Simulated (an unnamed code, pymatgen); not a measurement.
**What does LaBeSi look like in a diffractometer?**

```cif
data_sample
_cell_length_a 4.10812
_cell_length_b 4.10812
_cell_length_c 6.73720
_cell_angle_alpha 90.0000
_cell_angle_beta 90.0000
_cell_angle_gamma 90.0000
_space_group_name_H-M_alt 'P4/nmm'
_space_group_IT_number 129
loop_
_space_group_symop_operation_xyz
  'x,y,z'
  '-y+1/2,x+1/2,z'
  '-x,-y,z'
  'y+1/2,-x+1/2,z'
  'x+1/2,-y+1/2,-z'
  '-y,-x,-z'
  '-x+1/2,y+1/2,-z'
  'y,x,-z'
  '-x+1/2,-y+1/2,-z'
  'y,-x,-z'
  'x+1/2,y+1/2,-z'
  '-y,x,-z'
  '-x,y,z'
  'y+1/2,x+1/2,z'
  'x,-y,z'
  '-y+1/2,-x+1/2,z'
loop_
_atom_site_label
_atom_site_type_symbol
_atom_site_fract_x
_atom_site_fract_y
_atom_site_fract_z
_atom_site_occupancy
  La1 La 0.500000 0.000000 0.67875 1
  Si1 Si 0.500000 0.000000 0.18556 1
  Be1 Be 0.500000 0.500000 0.000000 1
```

The structure is made up (other elements in a known structure type) and was relaxed with DFT (PBEsol) in that symmetry; it need not be stable.

Q: Which lines appear with neutrons of λ = 1.494 Å between 10° and 65°, and how strong are they (all lines; isotropic B of 0.31 Å² (La), 0.36 Å² (Si) and 0.53 Å² (Be))?

```
2θ (°)   d (Å)      I  hkl
12.732  6.7372   31.6  001
24.593  3.5075   13.2  101
25.624  3.3686    0.0  002
29.802  2.9049    7.5  110
32.525  2.6675   55.1  111
33.330  2.6048   50.1  102
38.857  2.2457   14.8  003
39.700  2.1999  100.0  112
42.652  2.0541   71.5  200
44.554  1.9705    0.1  103
44.692  1.9648   10.8  201
49.725  1.7767    3.3  113
49.851  1.7725    7.1  211
50.421  1.7537    0.0  202
52.656  1.6843    1.9  004
55.179  1.6129   39.9  212
57.284  1.5584   31.2  104
59.056  1.5157   27.8  203
61.683  1.4571   17.2  114
61.902  1.4524   37.0  220
63.380  1.4220    0.1  213
63.488  1.4198    5.7  221
```

The strongest lines are 112 at 39.70°, 200 at 42.65° and 111 at 32.52°. These are simulated lines (pymatgen; kinematic powder neutron diffraction, constant wavelength, bound coherent scattering lengths of natural elements, Lorentz factor 1/(sin² θ cos θ), nuclear scattering alone).

Intensity goes as |F|² × multiplicity × Lorentz factor, with F = Σ b exp(−B s²) × Σ exp 2πi(hx + ky + lz) over the elements, s = sin θ/λ (b in fm):

| hkl | s (Å⁻¹) | La: b·T × phase sum | Si: b·T × phase sum | Be: b·T × phase sum | abs F | m | L | I |
| --- | --- | --- | --- | --- | --- | --- | --- | --- |
| 112 | 0.227 | 8.11 × (1.25) | 4.07 × (1.38) | 7.58 × (2.00) | 30.9 | 8 | 9.2 | 100.0 |
| 201 | 0.254 | 8.08 × (-0.87) | 4.05 × (0.79) | 7.53 × (2.00) | 11.3 | 8 | 7.5 | 10.8 |
| 200 | 0.243 | 8.09 × (2.00) | 4.06 × (2.00) | 7.55 × (2.00) | 39.4 | 4 | 8.1 | 71.5 |

For 112, |F| is 78 % of what all atoms in phase would give; for 201 it is 29 %.

Run times and hardware (LaBeSi), all on 4 threads of Arm Neoverse V1, shared host:

| program | run | level | atoms | k-mesh | cutoff | wall time |
| --- | --- | --- | --- | --- | --- | --- |
| pymatgen | neutron powder pattern | – | – | – | – | 1.8 s |
| unnamed code | cell relaxation | PBEsol | 6 | 7×7×4 | 420 eV | 15 s |

[Logs are printed without paths, hosts, clocks, repeated set-up lines and the standing remarks that a program may print on its own settings, such as how far it seeks lower states.]

[A formula made up here can match a known compound.]
